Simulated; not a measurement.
# Thickness series of a NbC/AlN/NbC junction, part 2 of 3

Aim: the conductance of NbC/AlN/NbC junctions as the barrier thickens. Both electrodes are NbC rock salt(111); the barrier is AlN wurtzite(0001) (whole bilayers). In the first transport cell, after relaxation, the nearest pair of electrode and barrier is C–N at 3.19 Å, at a slant, too long for a bond, at the lower face and C–Al at 2.06 Å, along the normal, at the upper one. A gap without bonds adds to the barrier. All share a net of side 3.182 Å, which strains the lower electrode by +0.0 % and the barrier by +1.7 %, against typed lattice constants near PBE's. The first steps treat the bulk electrodes alone.

PBE DFT, plane waves, PAW files (the session's first sound run).

So far, transmission at the Fermi level (a spin, zone mean): step 4 (T(E) of the junction) 0.0182. Also channels of the lower lead: step 4 1.33.

**5. Conductance, atomic planes in the barrier 4, gap between the electrodes 7.47 Å**

System of this step: NbC/AlN/NbC. The cell holds 34 atoms: 16 C, 14 Nb, 2 N and 2 Al. Its edges and angles: a = 3.182 Å, b = 3.182 Å, c = 57.045 Å, α = 90.0°, β = 90.0°, γ = 120.0°. Regions: left electrode, 15 atoms (8 C and 7 Nb); barrier, 4 atoms (2 N and 2 Al); right electrode, 15 atoms (8 C and 7 Nb). Vacuum lies along c.

The conductance needs T(E) within ten thermal energies of the Fermi level, on steps under 1.5 kT, and a finer mesh (30×30), since the current can rest on few wavevectors.

input.yaml

```yaml
crystal:
  lattice:
    - [3.182, 0.0, 0.0]
    - [-1.591, 2.7556928348, 0.0]
    - [0.0, 0.0, 57.0446179697]
  atoms:
    - { symbol: C, position: [0.66666667, 0.33333333, 0.1227109629] }
    - { symbol: Nb, position: [0.0, 0.0, 0.1453526392] }
    - { symbol: C, position: [0.33333333, 0.66666667, 0.1679943154] }
    - { symbol: Nb, position: [0.66666667, 0.33333333, 0.1906359916] }
    - { symbol: C, position: [0.0, 0.0, 0.2132776679] }
    - { symbol: Nb, position: [0.33333333, 0.66666667, 0.2359193441] }
    - { symbol: C, position: [0.66666667, 0.33333333, 0.2585610204] }
    - { symbol: Nb, position: [0.0, 0.0, 0.2812026966] }
    - { symbol: C, position: [0.33333333, 0.66666667, 0.3038443729] }
    - { symbol: Nb, position: [0.66666667, 0.33333333, 0.3264860491] }
    - { symbol: C, position: [0.0, 0.0, 0.3491277254] }
    - { symbol: Nb, position: [0.33333333, 0.66666667, 0.3717694016] }
    - { symbol: C, position: [0.66666667, 0.33333333, 0.3944110778] }
    - { symbol: Nb, position: [0.0, 0.0, 0.4170527541] }
    - { symbol: C, position: [0.33333333, 0.66666667, 0.4342693522] }
    - { symbol: "N", position: [0.66666667, 0.33333333, 0.4798869319] }
    - { symbol: Al, position: [0.0, 0.0, 0.4844834746] }
    - { symbol: "N", position: [0.0, 0.0, 0.5196557296] }
    - { symbol: Al, position: [0.66666667, 0.33333333, 0.5291010233] }
    - { symbol: C, position: [0.66666667, 0.33333333, 0.5652830329] }
    - { symbol: Nb, position: [0.0, 0.0, 0.5829472459] }
    - { symbol: C, position: [0.33333333, 0.66666667, 0.6055889222] }
    - { symbol: Nb, position: [0.66666667, 0.33333333, 0.6282305984] }
    - { symbol: C, position: [0.0, 0.0, 0.6508722746] }
    - { symbol: Nb, position: [0.33333333, 0.66666667, 0.6735139509] }
    - { symbol: C, position: [0.66666667, 0.33333333, 0.6961556271] }
    - { symbol: Nb, position: [0.0, 0.0, 0.7187973034] }
    - { symbol: C, position: [0.33333333, 0.66666667, 0.7414389796] }
    - { symbol: Nb, position: [0.66666667, 0.33333333, 0.7640806559] }
    - { symbol: C, position: [0.0, 0.0, 0.7867223321] }
    - { symbol: Nb, position: [0.33333333, 0.66666667, 0.8093640084] }
    - { symbol: C, position: [0.66666667, 0.33333333, 0.8320056846] }
    - { symbol: Nb, position: [0.0, 0.0, 0.8546473608] }
    - { symbol: C, position: [0.33333333, 0.66666667, 0.8772890371] }
kpoints:
  mp_grid: { grid: [12, 12, 1] }
scf:
  occupations: { method: fermi_dirac, width: 0.1 }
  max_iter: 150
hamiltonian:
  xc: pbe
output:
  transmission:
    kmesh: [30, 30]
    e_range: [-0.26, 0.27]
    de: 0.0375
    leads: [[6, 8], [26, 28]]
```

Command:

```sh
$ dft run input.yaml --threads 4 --pin off --max-ram 10240MiB --backend cpu --events-out ev --progress --plain --runs-dir out
```

The job ended after 3.2 min (4 threads of Arm Neoverse V1, shared host; peak memory 2.5 GiB).

This step gave:

```yaml
free_energy: -69597.3043 eV
fermi_energy: 10.79 eV
transmission_at_the_fermi_level_a_spin_zone_mean: 0.3063
channels_of_the_lower_lead: 1.273
channels_of_the_upper_lead: 1.287
ballistic_conductance_of_the_lower_lead: 1.12e15 S/m²
potential_step_in_the_upper_lead: 13.7 meV
ballistic_conductance_of_the_upper_lead: 1.12e15 S/m²
junction_conductance: 2.75e14 S/m²
error_estimates_by_source_in_the_log_s_order: 1.1, 0.3, 4.3, 66.7, 1.8 %
resistance_area_product_beyond_the_leads: 0.002742 Ω um²
```

One spin. Table of transmission, zone mean by energy, zero at the Fermi level:

```
energy (eV)  transmission, zone mean
     -0.260                    0.228
     -0.223                    0.270
     -0.185                    0.311
     -0.147                    0.351
     -0.110                    0.387
     -0.072                    0.386
     -0.035                    0.348
      0.003                    0.306
      0.040                    0.278
      0.077                    0.223
      0.115                    0.154
      0.152                    0.114
      0.190                   0.0903
      0.228                   0.0753
      0.265                   0.0654
```

One spin. Open channels, zone mean against energy, zero at the Fermi level:

```
energy (eV)  lower lead  upper lead
     -0.260        1.13        1.13
     -0.223        1.13        1.13
     -0.185        1.12        1.12
     -0.147        1.21        1.21
     -0.110        1.25        1.25
     -0.072        1.25        1.25
     -0.035        1.26        1.25
      0.003        1.27        1.29
      0.040        1.26        1.26
      0.077        1.27        1.27
      0.115        1.27        1.27
      0.152        1.27        1.27
      0.190        1.29        1.27
      0.228        1.35         1.3
      0.265        1.39        1.38
```

Transmission over k1 and k2. At 0.0025 eV from the Fermi level.

Ten even steps from '0' (0.000) to '9' (0.966), each cell a mean:
```
222334577764332223212100012123
322233479996432223211000000012
333222358558532223332100000012
444332357212663223444200000001
367544456200145444567520000000
379976653110003356679963100001
369942111342024031123797421012
346772000410000032001397543112
333456300010000001000275433322
222334630410000000023165333222
122222363210001400002145322222
222222356151000000001515533222
322333457201000000001101464333
321234568300021000001200147654
421113579621105131013400124986
310001248976554231012134557996
300000003686555552000165555686
310000000355433346411275333445
320000000123332224663485322233
321000000011332223469996432223
221111000111232223357887543222
123233322332232123334443443322
```
Columns: k1 (b1) from -0.5 to 0.467; rows upwards: k2 (b2) from -0.5 to 0.467.

G = 2.7e14 S/m² (1/G = 0.00364 Ω µm²). The largest error estimate is 67 %, from the leads' potential steps. In the worse lead the potential repeats within 64 meV, which the program flags as too much for a lead, so G carries that doubt. By hand, Landauer's formula with T at one energy: G = (e²/h) ΣT / A = 3.874e-5 S × 0.613 / 8.769 Å² = 2.7e14 S/m², with T summed over both spins. The printed value averages T over the Fermi window and is 1.0 times this.

**6. Conductance, 38 atoms**

System of this step: NbC/AlN/NbC. The cell holds 38 atoms: 16 C, 14 Nb, 4 N and 4 Al. Cell: a = 3.182 Å, b = 3.182 Å, c = 61.908 Å, α = 90.0°, β = 90.0°, γ = 120.0°. Regions: left electrode, 15 atoms (8 C and 7 Nb); barrier, 8 atoms (4 N and 4 Al); right electrode, 15 atoms (8 C and 7 Nb). Vacuum lies along c.

Barrier layers are added or taken out in the middle, and the relaxed faces stay.

input.yaml

```yaml
crystal:
  lattice:
    - [3.182, 0.0, 0.0]
    - [-1.591, 2.7556928348, 0.0]
    - [0.0, 0.0, 61.9079142359]
  atoms:
    - { symbol: C, position: [0.66666667, 0.33333333, 0.1130711652] }
    - { symbol: Nb, position: [0.0, 0.0, 0.1339341807] }
    - { symbol: C, position: [0.33333333, 0.66666667, 0.1547971961] }
    - { symbol: Nb, position: [0.66666667, 0.33333333, 0.1756602116] }
    - { symbol: C, position: [0.0, 0.0, 0.1965232271] }
    - { symbol: Nb, position: [0.33333333, 0.66666667, 0.2173862425] }
    - { symbol: C, position: [0.66666667, 0.33333333, 0.238249258] }
    - { symbol: Nb, position: [0.0, 0.0, 0.2591122734] }
    - { symbol: C, position: [0.33333333, 0.66666667, 0.2799752889] }
    - { symbol: Nb, position: [0.66666667, 0.33333333, 0.3008383043] }
    - { symbol: C, position: [0.0, 0.0, 0.3217013198] }
    - { symbol: Nb, position: [0.33333333, 0.66666667, 0.3425643352] }
    - { symbol: C, position: [0.66666667, 0.33333333, 0.3634273507] }
    - { symbol: Nb, position: [0.0, 0.0, 0.3842903662] }
    - { symbol: C, position: [0.33333333, 0.66666667, 0.400154481] }
    - { symbol: "N", position: [0.66666667, 0.33333333, 0.4421884833] }
    - { symbol: Al, position: [0.0, 0.0, 0.4464239356] }
    - { symbol: "N", position: [0.0, 0.0, 0.478833166] }
    - { symbol: Al, position: [0.66666667, 0.33333333, 0.4860972517] }
    - { symbol: "N", position: [0.66666667, 0.33333333, 0.5176776478] }
    - { symbol: Al, position: [0.0, 0.0, 0.5260064344] }
    - { symbol: "N", position: [0.0, 0.0, 0.5573901053] }
    - { symbol: Al, position: [0.66666667, 0.33333333, 0.5660934056] }
    - { symbol: C, position: [0.66666667, 0.33333333, 0.5994330673] }
    - { symbol: Nb, position: [0.0, 0.0, 0.6157096338] }
    - { symbol: C, position: [0.33333333, 0.66666667, 0.6365726493] }
    - { symbol: Nb, position: [0.66666667, 0.33333333, 0.6574356648] }
    - { symbol: C, position: [0.0, 0.0, 0.6782986802] }
    - { symbol: Nb, position: [0.33333333, 0.66666667, 0.6991616957] }
    - { symbol: C, position: [0.66666667, 0.33333333, 0.7200247111] }
    - { symbol: Nb, position: [0.0, 0.0, 0.7408877266] }
    - { symbol: C, position: [0.33333333, 0.66666667, 0.761750742] }
    - { symbol: Nb, position: [0.66666667, 0.33333333, 0.7826137575] }
    - { symbol: C, position: [0.0, 0.0, 0.8034767729] }
    - { symbol: Nb, position: [0.33333333, 0.66666667, 0.8243397884] }
    - { symbol: C, position: [0.66666667, 0.33333333, 0.8452028039] }
    - { symbol: Nb, position: [0.0, 0.0, 0.8660658193] }
    - { symbol: C, position: [0.33333333, 0.66666667, 0.8869288348] }
kpoints:
  mp_grid: { grid: [12, 12, 1] }
scf:
  occupations: { method: fermi_dirac, width: 0.1 }
  max_iter: 150
hamiltonian:
  xc: pbe
output:
  transmission:
    kmesh: [30, 30]
    e_range: [-0.26, 0.27]
    de: 0.0375
    leads: [[6, 8], [30, 32]]
```

It took 4.1 min on 4 threads; peak memory 2.8 GiB.

This step gave:

| Property | Result |
| --- | --- |
| free energy | -71445.7371 eV |
| Fermi energy | 10.55 eV |
| transmission at the Fermi level (a spin, zone mean) | 0.01720 |
| potential step in the upper lead | 14.9 meV |
| junction conductance | 1.74e13 S/m² |
| error estimates by source, in the log's order | 3.2, 1.2, 15.3, 140, 1.7 % |
| resistance-area product beyond the leads | 0.05661 Ω um² |

One spin. Transmission, zone mean against energy, zero at the Fermi level:

```
energy (eV)  transmission, zone mean
     -0.260                   0.0455
     -0.223                   0.0528
     -0.185                   0.0409
     -0.147                   0.0338
     -0.110                   0.0332
     -0.072                   0.0252
     -0.035                   0.0218
      0.003                   0.0172
      0.040                   0.0160
      0.077                   0.0255
      0.115                   0.0131
      0.152                  0.00484
      0.190                  0.00392
      0.228                  0.00341
      0.265                  0.00313
```

One spin. The open channels, zone mean by energy, zero at the Fermi level:

| energy (eV) | lower lead | upper lead |
| --- | --- | --- |
| -0.260 | 1.13 | 1.13 |
| -0.223 | 1.13 | 1.13 |
| -0.185 | 1.12 | 1.12 |
| -0.147 | 1.21 | 1.21 |
| -0.110 | 1.25 | 1.25 |
| -0.072 | 1.25 | 1.25 |
| -0.035 | 1.26 | 1.25 |
| 0.003 | 1.27 | 1.29 |
| 0.040 | 1.26 | 1.25 |
| 0.077 | 1.27 | 1.27 |
| 0.115 | 1.27 | 1.27 |
| 0.152 | 1.27 | 1.27 |
| 0.190 | 1.29 | 1.27 |
| 0.228 | 1.35 | 1.3 |
| 0.265 | 1.39 | 1.38 |

Transmission over k1 and k2. At 0.0025 eV from the Fermi level.

Values, 12 rows by 16 columns, each cell a mean:
```
0.001 0.000 0.002 0.009 0.034 0.023 0.003 0.001 0.000 0.003 0.006 0.008 0.003 0.006 0.007 0.004
0.006 0.001 0.002 0.006 0.013 0.007 0.007 0.006 0.002 0.001 0.007 0.008 0.001 0.000 0.002 0.009
0.018 0.015 0.009 0.036 0.034 0.002 0.002 0.021 0.044 0.010 0.011 0.022 0.007 0.001 0.001 0.003
0.018 0.034 0.007 0.006 0.006 0.002 0.005 0.005 0.008 0.005 0.005 0.024 0.024 0.011 0.007 0.009
0.004 0.003 0.008 0.005 0.001 0.024 0.165 0.150 0.107 0.043 0.001 0.005 0.009 0.003 0.004 0.004
0.000 0.001 0.004 0.033 0.023 0.021 0.154 0.056 0.125 0.142 0.030 0.009 0.046 0.005 0.001 0.001
0.002 0.002 0.001 0.010 0.020 0.002 0.048 0.134 0.089 0.100 0.136 0.004 0.014 0.015 0.002 0.001
0.008 0.006 0.007 0.008 0.014 0.001 0.001 0.019 0.075 0.134 0.040 0.002 0.001 0.003 0.012 0.008
0.012 0.005 0.005 0.010 0.032 0.022 0.007 0.019 0.023 0.002 0.001 0.006 0.030 0.010 0.020 0.036
0.011 0.002 0.000 0.000 0.007 0.013 0.004 0.009 0.030 0.011 0.002 0.006 0.034 0.011 0.003 0.009
0.006 0.006 0.003 0.000 0.003 0.008 0.004 0.001 0.001 0.003 0.011 0.023 0.013 0.002 0.001 0.001
0.001 0.004 0.009 0.009 0.009 0.011 0.005 0.001 0.000 0.002 0.008 0.025 0.021 0.008 0.003 0.001
```
Columns: k1 (b1) from -0.5 to 0.467; rows upwards: k2 (b2) from -0.5 to 0.467.

G = 1.7e13 S/m² (1/G = 0.0575 Ω µm²), 0.063 times the step before of this kind. The largest error estimate is 140 %, from the leads' potential steps. In the worse lead the potential repeats within 64 meV, which the program flags as too much for a lead, so G carries that doubt.

**7. Conductance on a fine mesh, atomic planes in the barrier 12, gap between the electrodes 17.2 Å**

System of this step: NbC/AlN/NbC. The cell holds 42 atoms: 16 C, 14 Nb, 6 N and 6 Al. Its edges and angles: a = 3.182 Å, b = 3.182 Å, c = 66.771 Å, α = 90.0°, β = 90.0°, γ = 120.0°. Regions: left electrode, 15 atoms (8 C and 7 Nb); barrier, 12 atoms (6 N and 6 Al); right electrode, 15 atoms (8 C and 7 Nb). Vacuum lies along c.

input.yaml

```yaml
crystal:
  lattice:
    - [3.182, 0.0, 0.0]
    - [-1.591, 2.7556928348, 0.0]
    - [0.0, 0.0, 66.7712105021]
  atoms:
    - { symbol: C, position: [0.66666667, 0.33333333, 0.1048356013] }
    - { symbol: Nb, position: [0.0, 0.0, 0.1241790543] }
    - { symbol: C, position: [0.33333333, 0.66666667, 0.1435225072] }
    - { symbol: Nb, position: [0.66666667, 0.33333333, 0.1628659602] }
    - { symbol: C, position: [0.0, 0.0, 0.1822094132] }
    - { symbol: Nb, position: [0.33333333, 0.66666667, 0.2015528662] }
    - { symbol: C, position: [0.66666667, 0.33333333, 0.2208963192] }
    - { symbol: Nb, position: [0.0, 0.0, 0.2402397722] }
    - { symbol: C, position: [0.33333333, 0.66666667, 0.2595832252] }
    - { symbol: Nb, position: [0.66666667, 0.33333333, 0.2789266782] }
    - { symbol: C, position: [0.0, 0.0, 0.2982701312] }
    - { symbol: Nb, position: [0.33333333, 0.66666667, 0.3176135842] }
    - { symbol: C, position: [0.66666667, 0.33333333, 0.3369570372] }
    - { symbol: Nb, position: [0.0, 0.0, 0.3563004902] }
    - { symbol: C, position: [0.33333333, 0.66666667, 0.3710091386] }
    - { symbol: "N", position: [0.66666667, 0.33333333, 0.4099815848] }
    - { symbol: Al, position: [0.0, 0.0, 0.413908547] }
    - { symbol: "N", position: [0.0, 0.0, 0.4439572437] }
    - { symbol: Al, position: [0.66666667, 0.33333333, 0.4506922481] }
    - { symbol: "N", position: [0.66666667, 0.33333333, 0.4799724788] }
    - { symbol: Al, position: [0.0, 0.0, 0.4876946364] }
    - { symbol: "N", position: [0.0, 0.0, 0.5167924706] }
    - { symbol: Al, position: [0.66666667, 0.33333333, 0.523527475] }
    - { symbol: "N", position: [0.66666667, 0.33333333, 0.5528077057] }
    - { symbol: Al, position: [0.0, 0.0, 0.5605298633] }
    - { symbol: "N", position: [0.0, 0.0, 0.5896276974] }
    - { symbol: Al, position: [0.66666667, 0.33333333, 0.5976970909] }
    - { symbol: C, position: [0.66666667, 0.33333333, 0.6286084507] }
    - { symbol: Nb, position: [0.0, 0.0, 0.6436995098] }
    - { symbol: C, position: [0.33333333, 0.66666667, 0.6630429628] }
    - { symbol: Nb, position: [0.66666667, 0.33333333, 0.6823864158] }
    - { symbol: C, position: [0.0, 0.0, 0.7017298688] }
    - { symbol: Nb, position: [0.33333333, 0.66666667, 0.7210733218] }
    - { symbol: C, position: [0.66666667, 0.33333333, 0.7404167748] }
    - { symbol: Nb, position: [0.0, 0.0, 0.7597602278] }
    - { symbol: C, position: [0.33333333, 0.66666667, 0.7791036808] }
    - { symbol: Nb, position: [0.66666667, 0.33333333, 0.7984471338] }
    - { symbol: C, position: [0.0, 0.0, 0.8177905868] }
    - { symbol: Nb, position: [0.33333333, 0.66666667, 0.8371340398] }
    - { symbol: C, position: [0.66666667, 0.33333333, 0.8564774928] }
    - { symbol: Nb, position: [0.0, 0.0, 0.8758209457] }
    - { symbol: C, position: [0.33333333, 0.66666667, 0.8951643987] }
kpoints:
  mp_grid: { grid: [12, 12, 1] }
scf:
  occupations: { method: fermi_dirac, width: 0.1 }
  max_iter: 150
hamiltonian:
  xc: pbe
output:
  transmission:
    kmesh: [30, 30]
    e_range: [-0.26, 0.27]
    de: 0.0375
    leads: [[6, 8], [34, 36]]
```

It took 5.1 min on 4 threads; peak memory 3.2 GiB; 19 min of CPU time.

G = 2.1e12 S/m² (1/G = 0.473 Ω µm²), 0.12 times the step before of this kind. The largest error estimate is 144 %, from the leads' potential steps. In the worse lead the potential repeats within 64 meV, which the program flags as too much for a lead, so G carries that doubt.

**8. The series together**

Times are for 4 threads of Arm Neoverse V1, shared host. The series side by side:

| no. | gap between the electrodes (Å) | junction conductance (S/m²) | resistance-area product beyond the leads (Ω um²) | time | memory (GiB) |
| --- | --- | --- | --- | --- | --- |
| 1 | 7.47 | 2.75e14 | 0.002742 | 3.2 min | 2.5 |
| 2 | 12.34 | 1.74e13 | 0.05661 | 4.1 min | 2.8 |
| 3 | 17.2 | 2.11e12 | 0.4721 | 5.1 min | 3.2 |

The runs together. Table of transmission, zone mean by energy, zero at the Fermi level:

| energy (eV) | 7.47 | 12.34 | 17.2 |
| --- | --- | --- | --- |
| -0.260 | 0.228 | 0.0455 | 0.00353 |
| -0.223 | 0.270 | 0.0528 | 0.00327 |
| -0.185 | 0.311 | 0.0409 | 0.00347 |
| -0.147 | 0.351 | 0.0338 | 0.00246 |
| -0.110 | 0.387 | 0.0332 | 0.00295 |
| -0.072 | 0.386 | 0.0252 | 0.00376 |
| -0.035 | 0.348 | 0.0218 | 0.00311 |
| 0.003 | 0.306 | 0.0172 | 0.00218 |
| 0.040 | 0.278 | 0.0160 | 0.00176 |
| 0.077 | 0.223 | 0.0255 | 0.00150 |
| 0.115 | 0.154 | 0.0131 | 7.2e-4 |
| 0.152 | 0.114 | 0.00484 | 5.8e-4 |
| 0.190 | 0.0903 | 0.00392 | 5.0e-4 |
| 0.228 | 0.0753 | 0.00341 | 4.4e-4 |
| 0.265 | 0.0654 | 0.00313 | 4.0e-4 |

**9. Fit against thickness**

This step: Fit of the logarithm of the conductance against the barrier's thickness, from PBE DFT, plane waves, PAW files.

No new run: the logarithm is fitted against the thickness.

This step gave:

| Item | Value |
| --- | --- |
| decay constant of the conductance | 0.5 Å⁻¹ |
| r.m.s. misfit of ln G | 0.15 |

From the end points alone, β = ln(2.75e+14 / 2.11e+12) / 9.73 Å = 4.87 / 9.73 Å = 0.50 Å⁻¹. One end point carries an error estimate of 144 %; a factor of 2.4 on it would move β by 0.09 Å⁻¹.

(Continued in part 3 of 3.)

[Logs are printed without paths, hosts, clocks, repeated set-up lines and the standing remarks that a program may print on its own settings, such as how far it seeks lower states.]

[Hosts, paths, dates, database ids (printed as entryN), source tags and the programs' standing remarks are cut or masked in the printed files.]
